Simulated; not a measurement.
# Is the response still linear at 0.3 V/Å? 1T-MgBr2 5 layers, AA

The dipole of a slab grows in proportion to a weak field along its normal. Does the weak-field slope carry to a strong field?

Set-up. Plane waves with PAW datasets (the program's set soft_2), PBE-D3(BJ); atoms held at their relaxed places, 18 Å of vacuum, dipole correction, cell area 12.64 Å², 12×12 k-points, smearing 0.02585 eV. Without field the slab has a gap of 4.50 eV.

| run | field (V/Å) | dipole (e·Å) |
| --- | --- | --- |
| run 1 | −0.10 | −0.15146 |
| run 2 | 0.00 | 0.00000 |
| run 3 | 0.10 | 0.15146 |
| run 4 | 0.30 | ? |

**Question.** What value belongs in the row marked “?”, and how far can the other rows tell?

A least-squares line through the 3 rows shown has slope 1.514600 and intercept 0.000000; no row lies more than 0.00001 e·Å off it. A perfect conductor with that slope would be 180.95 × 1.51460 / 12.64 = 21.68 Å thick. At 0.30 it gives 1.514600 × 0.30 + 0.000000 = 0.45438 e·Å, beyond the rows fitted. Rounding and scatter of the rows alone allow about ±0.00001 e·Å there.

The run itself gives 0.45452 e·Å: a miss of +0.00014 e·Å. That is under 1 % of the induced dipole, so the response is still linear.

**Limits.** Ions are held, so this is the electronic response. Of the series that stay linear within 1 %, this collection keeps about one in seven, and it keeps all that bend.

Measured cost of this study's runs, whether or not they are used above (PBE-D3(BJ), MgBr2, 15 atoms, k-mesh 12×12×1, cutoff 420 eV), all on 4 threads of Arm Neoverse V1, shared host:

| run | runs | wall time |
| --- | --- | --- |
| cell relaxation | 1 | 5.1 min |
| SCF, bands and DOS | 1 | 74 s |
| SCF and bands | 4 | 74 to 79 s each |
